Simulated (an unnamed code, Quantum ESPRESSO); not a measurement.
# honeycomb AlP, layer by layer, part 4 of 8

Aim: screening, gap and ionisation potential of honeycomb AlP against the number of layers.

Quantum ESPRESSO 7.5; plane-wave DFT, PBE, GBRV ultrasoft pseudopotentials; geometry by the unnamed code with PAW datasets.

So far. Step 6 (Potential by pp.x, 1 layer): The slope in the vacuum is 0.100 eV/Å for an applied 0.10 V/Å, as it should be. Step 7 (Bands along a path, 1 layer: no field): Along this path the valence top lies at K and the conduction bottom at Γ.

### 9. Geometry from the unnamed code, 2 layers

Level of this step: plane-wave DFT, PBE-D3(BJ), unnamed-code PAW (unnamed code).

System of this step: honeycomb AlP, 2 layers, AA' stacking. The cell holds 4 atoms: 2 P and 2 Al. Cell: a = 3.940 Å, b = 3.940 Å, c = 20.900 Å, α = 90.0°, β = 90.0°, γ = 120.0°. It derives from AlP. Vacuum lies along c.

input.yaml

```yaml
crystal:
  lattice:
    - [3.94, 0.0, 0.0]
    - [-1.97, 3.4121400909, 0.0]
    - [0.0, 0.0, 20.9]
  atoms:
    - { symbol: P, position: [0.6666666667, 0.3333333333, 0.4066985646] }
    - { symbol: Al, position: [0.3333333333, 0.6666666667, 0.4210526316] }
    - { symbol: P, position: [0.3333333333, 0.6666666667, 0.5789473684] }
    - { symbol: Al, position: [0.6666666667, 0.3333333333, 0.5933014354] }
kpoints:
  mp_grid: { grid: [6, 6, 1] }
hamiltonian:
  xc: pbe
  dispersion: d3bj
scf:
  occupations: { method: fermi_dirac, width: 0.05 }
  convergence: { dr2_threshold: 1.0e-08 }
efield:
  axis: 3
  dipole_correction: true
  ramp_position: 0.97
  ramp_width: 0.04
relax:
  f_tol: 0.01
  cell: { fix: [c, alpha, beta] }
output:
  write_potential: true
  write_density: true
  volumetric_format: npy
```

Command:

```bash
$ dft run input.yaml --threads 2 --pin off --max-ram 4096MiB --backend cpu --events-out ev --progress --plain --runs-dir out
```

Numbers of over 12 decimals in the logs are rounded to 6 here.

The program printed:

```text
[...]
Crystal: 4 atoms, lattice volume = 280.976 Å³
Basis set: ecut = 420 eV, 5553 PW (Γ), exchange–correlation on 54×54×288 points (8 copies of the dense FFT grid, shifted against one another)
Bands: 12, of which v1, the nominal top of the filled ones, is band 8 counted from 1 (7 counted from 0)
Symmetry: 6 space group operations
[...]
k-points: 7 of 36 (time reversal used)
[...]
SCF iter   1: F=—  HF=-2587.680743 eV  |F-HF|=—  |Δ(HF+E_count)|=         —  Δρ=1.60e-3  dr2=3.86e-2  ethr=1.77e-3  p=0.098 e·Å  D=6.34e-2 V/Å  ΔV_dip=-1.32 eV  dr2_dipole=1.25e-2  V_vac-E_F(+/−)=3.53/4.85 eV  ⟨swp⟩=9.9  Hψ=792  notcnv=0
[...]
SCF iter   9: F=-2587.674816 eV  HF=-2587.674816 eV  |F-HF|=1.12e-8  |Δ(HF+E_count)|=   2.83e-8  Δρ=1.12e-6  dr2=2.60e-9  ethr=6.25e-11  p=0.133 e·Å  D=8.59e-2 V/Å  ΔV_dip=-1.80 eV  dr2_dipole=6.85e-12  V_vac-E_F(+/−)=3.44/5.24 eV  ⟨swp⟩=10.0  Hψ=584  notcnv=0
SCF 1 converged in 9 iterations: F = -2587.674816 eV  dr2 = 2.60e-9
[...]
relax step   1: F+E_penalty+E_count = -2587.67481633 eV  Δ(F+E_penalty+E_count) = +0.000e0 eV  max|allowed force component| = 4.610e-1 eV/Å  Δτ_max = 0.0000 Å  P = -0.665 GPa  Ω = 280.976 Å³  fix = [c, alpha, beta]  reactions: c -0.863 GPa  (9 SCF iters, accepted)
Crystal: 4 atoms, lattice volume = 279.334 Å³
Basis set: ecut = 420 eV, 5529 PW (Γ), exchange–correlation on 54×54×288 points (8 copies of the dense FFT grid, shifted against one another)
[...]
SCF iter   9: F=-2587.855820 eV  HF=-2587.855820 eV  |F-HF|=2.28e-9  |Δ(HF+E_count)|=   6.72e-8  Δρ=1.25e-6  dr2=3.10e-9  ethr=6.25e-11  p=0.132 e·Å  D=8.56e-2 V/Å  ΔV_dip=-1.79 eV  dr2_dipole=2.83e-12  V_vac-E_F(+/−)=3.50/5.29 eV  ⟨swp⟩=10.9  Hψ=618  notcnv=0
SCF 2 converged in 9 iterations: F = -2587.855820 eV  dr2 = 3.10e-9
relax step   2: F+E_penalty+E_count = -2587.85582002 eV  Δ(F+E_penalty+E_count) = -1.810e-1 eV  max|allowed force component| = 6.143e-1 eV/Å  Δτ_max = 0.1947 Å  P = -0.297 GPa  Ω = 279.334 Å³  energy of the carried Pulay correction = +9.190e-5 eV  fix = [c, alpha, beta]  reactions: c -0.987 GPa  (9 SCF iters, accepted)
Crystal: 4 atoms, lattice volume = 279.934 Å³
[...]
SCF iter   9: F=-2588.071453 eV  HF=-2588.071453 eV  |F-HF|=3.63e-10  |Δ(HF+E_count)|=   3.16e-9  Δρ=6.00e-7  dr2=1.41e-9  ethr=6.25e-11  p=0.124 e·Å  D=8.03e-2 V/Å  ΔV_dip=-1.68 eV  dr2_dipole=9.49e-12  V_vac-E_F(+/−)=3.61/5.29 eV  ⟨swp⟩=9.7  Hψ=574  notcnv=0
SCF 3 converged in 9 iterations: F = -2588.071453 eV  dr2 = 1.41e-9
[...]
relax step   3: F+E_penalty+E_count = -2588.07145263 eV  Δ(F+E_penalty+E_count) = -2.156e-1 eV  max|allowed force component| = 9.084e-1 eV/Å  Δτ_max = 0.1948 Å  P = +0.027 GPa  Ω = 279.934 Å³  energy of the carried Pulay correction = +5.826e-5 eV  fix = [c, alpha, beta]  reactions: c -0.901 GPa  (9 SCF iters, accepted)
[... from here on, the SCF cycles and remarks between the steps are left out ...]
relax step   4: F+E_penalty+E_count = -2588.34437821 eV  Δ(F+E_penalty+E_count) = -2.729e-1 eV  max|allowed force component| = 1.212e0 eV/Å  Δτ_max = 0.1965 Å  P = +0.156 GPa  Ω = 282.462 Å³  energy of the carried Pulay correction = -8.270e-5 eV  fix = [c, alpha, beta]  reactions: c -0.736 GPa  (9 SCF iters, accepted)
relax step   5: F+E_penalty+E_count = -2588.66073739 eV  Δ(F+E_penalty+E_count) = -3.164e-1 eV  max|allowed force component| = 1.081e0 eV/Å  Δτ_max = 0.1952 Å  P = +0.166 GPa  Ω = 283.931 Å³  energy of the carried Pulay correction = -1.640e-4 eV  fix = [c, alpha, beta]  reactions: c -0.305 GPa  (9 SCF iters, accepted)
relax step   6: F+E_penalty+E_count = -2588.89491161 eV  Δ(F+E_penalty+E_count) = -2.342e-1 eV  max|allowed force component| = 4.504e-1 eV/Å  Δτ_max = 0.1950 Å  P = -0.445 GPa  Ω = 284.719 Å³  energy of the carried Pulay correction = -2.075e-4 eV  fix = [c, alpha, beta]  reactions: c -0.088 GPa  (9 SCF iters, accepted)
relax step   7: F+E_penalty+E_count = -2588.85549784 eV  Δ(F+E_penalty+E_count) = +3.941e-2 eV  max|allowed force component| = 1.298e0 eV/Å  Δτ_max = 0.1949 Å  P = +0.111 GPa  Ω = 273.744 Å³  energy of the carried Pulay correction = +4.088e-4 eV  fix = [c, alpha, beta]  (9 SCF iters, rejected (line search))
relax step   8: F+E_penalty+E_count = -2588.94550885 eV  Δ(F+E_penalty+E_count) = -5.060e-2 eV  max|allowed force component| = 9.709e-2 eV/Å  Δτ_max = 0.0741 Å  P = +0.166 GPa  Ω = 273.996 Å³  energy of the carried Pulay correction = +3.944e-4 eV  fix = [c, alpha, beta]  reactions: c +0.073 GPa  (8 SCF iters, accepted)
relax step   9: F+E_penalty+E_count = -2588.94685295 eV  Δ(F+E_penalty+E_count) = -1.344e-3 eV  max|allowed force component| = 1.634e-2 eV/Å  Δτ_max = 0.0073 Å  P = +0.029 GPa  Ω = 275.025 Å³  energy of the carried Pulay correction = +3.356e-4 eV  fix = [c, alpha, beta]  reactions: c +0.030 GPa  (7 SCF iters, accepted)
relax step  10: F+E_penalty+E_count = -2588.94688574 eV  Δ(F+E_penalty+E_count) = -3.279e-5 eV  max|allowed force component| = 3.062e-3 eV/Å  Δτ_max = 0.0023 Å  P = -0.002 GPa  Ω = 275.112 Å³  energy of the carried Pulay correction = +3.307e-4 eV  fix = [c, alpha, beta]  reactions: c -0.008 GPa  (6 SCF iters, accepted)
[...]
SCF iter   3: F=-2588.946583 eV  HF=-2588.946583 eV  |F-HF|=3.69e-8  |Δ(HF+E_count)|=   3.59e-8  Δρ=3.10e-6  dr2=8.45e-9  ethr=6.25e-11  p=0.000 e·Å  D=6.99e-6 V/Å  ΔV_dip=-0.00 eV  dr2_dipole=1.37e-9  V_vac-E_F(+/−)=5.13/5.13 eV  ⟨swp⟩=10.3  Hψ=727  notcnv=0
SCF 11 converged in 3 iterations: F = -2588.946583 eV  dr2 = 8.45e-9
relax step  11: F+E_penalty+E_count = -2588.94658313 eV  Δ(F+E_penalty+E_count) = +3.026e-4 eV  max|allowed force component| = 3.003e-3 eV/Å  Δτ_max = 0.0000 Å  P = -0.004 GPa  Ω = 275.112 Å³  fix = [c, alpha, beta]  reactions: c -0.009 GPa  stress off target by 1.69e-3 GPa on what of the cell is left free  SCF on the basis re-selected at this cell (its energy is not comparable with the rows above)  (3 SCF iters)
basis re-selected at this cell: Δ(F+E_penalty+E_count) = +3.026e-4 eV, ΔP = -0.002 GPa vs the last step (what re-selecting the basis moved, of the pressure what is left beyond the Pulay correction that the steps carried, after the strain that the cell walked since its last selection, with what the two solves' SCF thresholds leave and, on support functions, any second-order correction that the steps lacked; it is no m [...]
SCF converged after 3 iterations
Free energy (F): -2588.946583 eV
[...]
Internal energy: -2588.946583 eV  (E = F + TS)
E sigma→0 (E₀):  -2588.946583 eV
Entropy (-TS):   -0.000000 eV (-0.000 meV/atom)
Fermi energy:    -1.944309 eV
Dipole field:    D = -0.000035 V/Å  (p = -0.000054 e·Å, saw-weighted, corrected)
Work function:   Φ+ = 5.1262 eV   Φ− = 5.1255 eV
[...]
--- Forces (eV/Å), atoms counted from 1 ---
  atom   1  P      0.00000000     0.00000000     0.00301100
  atom   2  Al     0.00000000    -0.00000000     0.00103475
  atom   3  P      0.00000000    -0.00000000    -0.00283354
  atom   4  Al     0.00000000     0.00000000    -0.00117934
  max |Σ_I F_I| component: 3.29e-5 eV/Å
--- Stress (GPa, compression-positive) ---
       -0.001691       0.000000      -0.000000
       -0.000000      -0.001691       0.000000
       -0.000000       0.000000      -0.009397
  P = ⅓ Tr σ = -0.0043 GPa (-0.043 kbar)
--- Band table (eV; the first three rows and the last of 7) ---
  k-point 0: bands = [... 4 lower, -3.7792, -3.2620, -2.7713, -2.7713, -0.3764, 0.9175, 1.5256, 1.5256]
  k-point 1: bands = [... 4 lower, -4.1897, -4.0757, -3.0031, -2.9333, 0.1951, 1.4848, 1.7465, 2.2867]
  k-point 2: bands = [... 4 lower, -5.1099, -4.7730, -3.4353, -3.0236, -0.6836, 0.7929, 1.4625, 2.6859]
  k-point 6: bands = [... 4 lower, -6.8386, -5.1586, -3.8558, -3.8558, 0.8334, 1.8184, 1.8184, 3.5070]
--- Relaxed structure (10 steps of the walk, 9 accepted, 1 SCFs on fresh bases) ---
[...]
cell:  # Å, volume = 275.1122 Å³
    - [3.898670, 0, 0]
    - [-1.949335, 3.376347, 0]
    - [0, 0, 20.9]
  atoms:
    - { symbol: P, position: [0.666667, 0.333333, 0.423317] }
    - { symbol: Al, position: [0.333333, 0.666667, 0.455850] }
    - { symbol: P, position: [0.333333, 0.666667, 0.576683] }
    - { symbol: Al, position: [0.666667, 0.333333, 0.544150] }
```

Elapsed: 25 s, on 2 threads of Arm Neoverse N1, shared host; peak memory 0.4 GiB; 49 s of CPU time.

Relaxation path:

| step | energy less that of the first step (eV) | largest force component (eV/Å) | pressure (GPa) | volume (Å³) |
| --- | --- | --- | --- | --- |
| 1 | 0.0000 | 0.4610 | -0.66 | 280.98 |
| 2 | -0.1810 | 0.6143 | -0.30 | 279.33 |
| 3 | -0.3966 | 0.9084 | 0.03 | 279.93 |
| 4 | -0.6696 | 1.2117 | 0.16 | 282.46 |
| 5 | -0.9859 | 1.0812 | 0.17 | 283.93 |
| 6 | -1.2201 | 0.4504 | -0.45 | 284.72 |
| 7 | -1.1807 | 1.2980 | 0.11 | 273.74 |
| 8 | -1.2707 | 0.0971 | 0.17 | 274.00 |
| 9 | -1.2720 | 0.0163 | 0.03 | 275.03 |
| 10 | -1.2721 | 0.0031 | 0.00 | 275.11 |
| 11* | -1.2718 | 0.0030 | 0.00 | 275.11 |

Relaxation steps marked * repeat the geometry before them on a plane-wave basis chosen anew for their cell, so energy and pressure can jump there. Relaxation step 7 was tried and not accepted.

Forces are held to the 6 operations that the run works with; a distortion that breaks them can't arise in this run.

| cell as run | before | after | change |
| --- | --- | --- | --- |
| a (Å) | 3.940 | 3.899 | -1.0 % |
| b (Å) | 3.940 | 3.899 | -1.0 % |

The atoms that moved most (Å, along periodic axes as changes of fractional coordinates times the final cell, across vacuum about the mean position):

| atom | dx | dy | dz | length |
| --- | --- | --- | --- | --- |
| Al4 | 0.000 | 0.000 | -1.027 | 1.027 |
| Al2 | 0.000 | 0.000 | 0.727 | 0.727 |
| P1 | 0.000 | 0.000 | 0.347 | 0.347 |
| P3 | 0.000 | 0.000 | -0.047 | 0.047 |

Final coordinates:

```xyz
4
Lattice="3.8987 0.0000 0.0000 -1.9493 3.3763 0.0000 0.0000 0.0000 20.9000" Properties=species:S:1:pos:R:3
P     1.9493    1.1254    8.8473
Al    0.0000    2.2509    9.5273
P     0.0000    2.2509   12.0527
Al    1.9493    1.1254   11.3727
```

Numbers from this step:

- free energy: -2588.9466 eV
- Fermi energy: -1.944 eV
- gap by band count: 1.650 eV
- dipole along the normal: -5.40e-5 e·Å
- vacuum level at the upper face over a Fermi level inside the gap: 5.126 eV
- vacuum level at the lower face over a Fermi level inside the gap: 5.125 eV

### 10. Self-consistent run, 2 layers: no field

Level of this step: plane-wave DFT, PBE, GBRV ultrasoft pseudopotentials (Quantum ESPRESSO 7.5).

n2.f0.in

```
&control
  prefix = 'n2.f0'
  outdir = './out'
  pseudo_dir = './pseudo'
  calculation = 'scf'
  tprnfor = .true.
  tefield = .true.
  dipfield = .true.
/
&system
  ibrav = 0
  nat = 4
  ntyp = 2
  ecutwfc = 40
  ecutrho = 200
  occupations = 'smearing'
  smearing = 'fd'
  degauss = 0.004
  edir = 3
  emaxpos = 0.97
  eopreg = 0.04
  eamp = 0.0
  nbnd = 12
/
&electrons
  conv_thr = 1e-09
  mixing_beta = 0.4
  electron_maxstep = 120
  mixing_mode = 'plain'
/
ATOMIC_SPECIES
  P   30.9738  p_pbe_v1.5.uspp.F.UPF
  Al  26.9815  al_pbe_v1.uspp.F.UPF
CELL_PARAMETERS angstrom
  3.89866999262454 -0.00000000000000 -0.00000000000000
  -1.94933499631227 3.37634725458494 -0.00000000000000
  -0.00000000000000 -0.00000000000000 20.90000000000000
ATOMIC_POSITIONS crystal
  P   0.666666666667 0.333333333333 0.423316811305
  Al  0.333333333333 0.666666666667 0.455850445356
  P   0.333333333333 0.666666666667 0.576682893210
  Al  0.666666666667 0.333333333333 0.544149850129
K_POINTS automatic
  6 6 1 0 0 0
```

Command:

```bash
$ OMP_NUM_THREADS=1 mpirun -n 2 pw.x -nk 2 -in n2.f0.in > n2.f0.out
```

The program printed:

```text
[banner, memory and clock lines left out]
Program PWSCF v.7.5 starts
[...]
number of electrons       =        16.00
     number of Kohn-Sham states=           12
     kinetic-energy cutoff     =      40.0000  Ry
     charge density cutoff     =     200.0000  Ry
[...]
number of k points=    20  Fermi-Dirac smearing, width (Ry)=  0.0040
[...]
Dense  grid:    88749 G-vectors     FFT dimensions: (  36,  36, 180)
[...]
negative rho (up, down):  2.083E-04 0.000E+00
[...]
Starting wfcs are   16 randomized atomic wfcs
[...]
negative rho (up, down):  2.175E-04 0.000E+00
[...]
estimated scf accuracy    <       0.18351241 Ry
[...]
negative rho (up, down):  2.606E-04 0.000E+00
[...]
estimated scf accuracy    <       0.03029012 Ry
[...]
negative rho (up, down):  2.888E-04 0.000E+00
[...]
estimated scf accuracy    <       0.00409829 Ry
[...]
negative rho (up, down):  3.181E-04 0.000E+00
[...]
estimated scf accuracy    <       0.00119726 Ry
[...]
negative rho (up, down):  3.248E-04 0.000E+00
[...]
estimated scf accuracy    <       0.00025879 Ry
[...]
negative rho (up, down):  3.292E-04 0.000E+00
[...]
estimated scf accuracy    <       0.00007335 Ry
[...]
negative rho (up, down):  3.313E-04 0.000E+00
[...]
estimated scf accuracy    <       0.00006478 Ry
[...]
negative rho (up, down):  3.328E-04 0.000E+00
[...]
estimated scf accuracy    <       0.00000135 Ry
[...]
negative rho (up, down):  3.336E-04 0.000E+00
[...]
estimated scf accuracy    <       0.00000004 Ry
[...]
negative rho (up, down):  3.342E-04 0.000E+00
[...]
Total length         37.9155 bohr
[...]
estimated scf accuracy    <       0.00000020 Ry
[...]
negative rho (up, down):  3.351E-04 0.000E+00
[...]
Computed dipole along edir(3) :
        Dipole                0.0000 Ry au,          0.0001 Debye
        Dipole field          0.0000 Ry au,
        Potential amp.       -0.0000 Ry
        Total length         37.9155 bohr
[...]
the Fermi energy is    -1.9488 ev
!    total energy              =     -44.57489909 Ry
     estimated scf accuracy    <          8.9E-10 Ry
     smearing contrib. (-TS)   =      -0.00000001 Ry
     internal energy E=F+TS    =     -44.57489909 Ry
[...]
one-electron contribution =    -245.75767511 Ry
     hartree contribution      =     125.63507969 Ry
     xc contribution           =     -20.45749890 Ry
     ewald contribution        =      96.00519524 Ry
     electric field correction =       0.00000000 Ry
     convergence has been achieved in  11 iterations
     negative rho (up, down):  3.351E-04 0.000E+00
[...]
Total force =     0.005821     Total SCF correction =     0.000058
[...]
```

Read from the output:

| Item | Value |
| --- | --- |
| free energy | -606.4724 eV |
| Fermi energy | -1.949 eV |
| dipole along the normal | 2.08e-5 e·Å |
| valence top, on the run's zero | -2.772 eV |
| conduction bottom, on the run's zero | -1.132 eV |
| gap by band count | 1.640 eV |

### 11. Electrostatic potential, 2 layers

n2.f0.pot.in

```
&inputpp
  prefix = 'n2.f0'
  outdir = './out'
  filplot = 'n2.f0.pot.dat'
  plot_num = 11
/
```

Command:

```bash
$ OMP_NUM_THREADS=1 mpirun -n 2 pp.x -in n2.f0.pot.in > n2.f0.pot.out
```

This step gave:

```
slope of the potential above                                          : 3.05e-5 eV/Å
upper vacuum line continued to the top atoms, over the valence top    : 5.942 eV
slope of the potential below                                          : -2.39e-5 eV/Å
lower vacuum line continued to the bottom atoms, over the valence top : 5.942 eV
vacuum level at the upper face over the valence top of the mesh       : 5.942 eV
vacuum level at the lower face over the valence top of the mesh       : 5.942 eV
```

### 12. Ground state, 2 layers: field 0.1 V/Å

n2.f1.in is the input of step 10 with these lines changed:

```diff
@@ -1,3 +1,3 @@
 &control
-  prefix = 'n2.f0'
+  prefix = 'n2.f1'
   outdir = './out'
@@ -21,3 +21,3 @@
   eopreg = 0.04
-  eamp = 0.0
+  eamp = 0.00194469
   nbnd = 12
@@ -29,2 +29,3 @@
   mixing_mode = 'plain'
+  startingpot = 'file'
 /
```

Command:

```bash
$ cp -r out/n2.f0.save out/n2.f1.save
$ OMP_NUM_THREADS=1 mpirun -n 2 pw.x -nk 2 -in n2.f1.in > n2.f1.out
```

The program printed:

```text
[banner, memory and clock lines left out]
Program PWSCF v.7.5 starts
[...]
number of electrons       =        16.00
     number of Kohn-Sham states=           12
     kinetic-energy cutoff     =      40.0000  Ry
     charge density cutoff     =     200.0000  Ry
[...]
number of k points=    20  Fermi-Dirac smearing, width (Ry)=  0.0040
[...]
Dense  grid:    88749 G-vectors     FFT dimensions: (  36,  36, 180)
[...]
The initial density is read from file :
[...]
negative rho (up, down):  3.351E-04 0.000E+00
[...]
Starting wfcs are   16 randomized atomic wfcs
[...]
negative rho (up, down):  3.343E-04 0.000E+00
[...]
estimated scf accuracy    <       0.00713187 Ry
[...]
negative rho (up, down):  3.344E-04 0.000E+00
[...]
estimated scf accuracy    <       0.03283420 Ry
[...]
negative rho (up, down):  3.346E-04 0.000E+00
[...]
estimated scf accuracy    <       0.00004747 Ry
[...]
negative rho (up, down):  3.347E-04 0.000E+00
[...]
estimated scf accuracy    <       0.00001459 Ry
[...]
negative rho (up, down):  3.348E-04 0.000E+00
[...]
estimated scf accuracy    <       0.00000069 Ry
[...]
negative rho (up, down):  3.349E-04 0.000E+00
[...]
estimated scf accuracy    <       0.00000002 Ry
[...]
negative rho (up, down):  3.349E-04 0.000E+00
[...]
estimated scf accuracy    <          2.6E-09 Ry
[...]
negative rho (up, down):  3.349E-04 0.000E+00
[...]
estimated scf accuracy    <          2.0E-09 Ry
[...]
negative rho (up, down):  3.348E-04 0.000E+00
[...]
Computed dipole along edir(3) :
        Dipole                0.0738 Ry au,          0.1876 Debye
        Dipole field          0.0005 Ry au,
        E field amplitude [Ha a.u.]:  1.9447E-03
        Potential amp.        0.1096 Ry
        Total length         37.9155 bohr
[...]
the Fermi energy is    -1.9339 ev
!    total energy              =     -44.57504273 Ry
     estimated scf accuracy    <          1.4E-10 Ry
     smearing contrib. (-TS)   =      -0.00000001 Ry
     internal energy E=F+TS    =     -44.57504272 Ry
[...]
one-electron contribution =    -245.75718178 Ry
     hartree contribution      =     125.63465605 Ry
     xc contribution           =     -20.45746206 Ry
     ewald contribution        =      96.00519524 Ry
     electric field correction =      -0.00025016 Ry
     convergence has been achieved in   9 iterations
     negative rho (up, down):  3.348E-04 0.000E+00
[...]
Total force =     0.006058     Total SCF correction =     0.000027
[...]
```

Numbers from this step:

```
free energy                          : -606.4744 eV
Fermi energy                         : -1.934 eV
dipole along the normal              : 0.03906 e·Å
valence top, on the run's zero       : -2.757 eV
conduction bottom, on the run's zero : -1.117 eV
```

### 13. Potential by pp.x, 2 layers

n2.f1.pot.in

```
&inputpp
  prefix = 'n2.f1'
  outdir = './out'
  filplot = 'n2.f1.pot.dat'
  plot_num = 11
/
```

Command:

```bash
$ OMP_NUM_THREADS=1 mpirun -n 2 pp.x -in n2.f1.pot.in > n2.f1.pot.out
```

Read from the output:

* slope of the potential above: 0.1000 eV/Å
* upper vacuum line continued to the top atoms, over the valence top: 5.834 eV
* slope of the potential below: 0.09997 eV/Å
* lower vacuum line continued to the bottom atoms, over the valence top: 6.051 eV

The slope in the vacuum is 0.100 eV/Å for an applied 0.10 V/Å, as it should be.

(Continued in part 5 of 8.)

[Logs are printed without paths, hosts, clocks, repeated set-up lines and the standing remarks that a program may print on its own settings, such as how far it seeks lower states.]

[Hosts, paths, dates, database ids (printed as entryN), source tags and the programs' standing remarks are cut or masked in the printed files.]

[Maps of the electrostatic potential energy from the unnamed code leave out the sawtooth potential of an applied field or a dipole correction, so their vacuum need not be flat; planar profiles and work functions include it.]
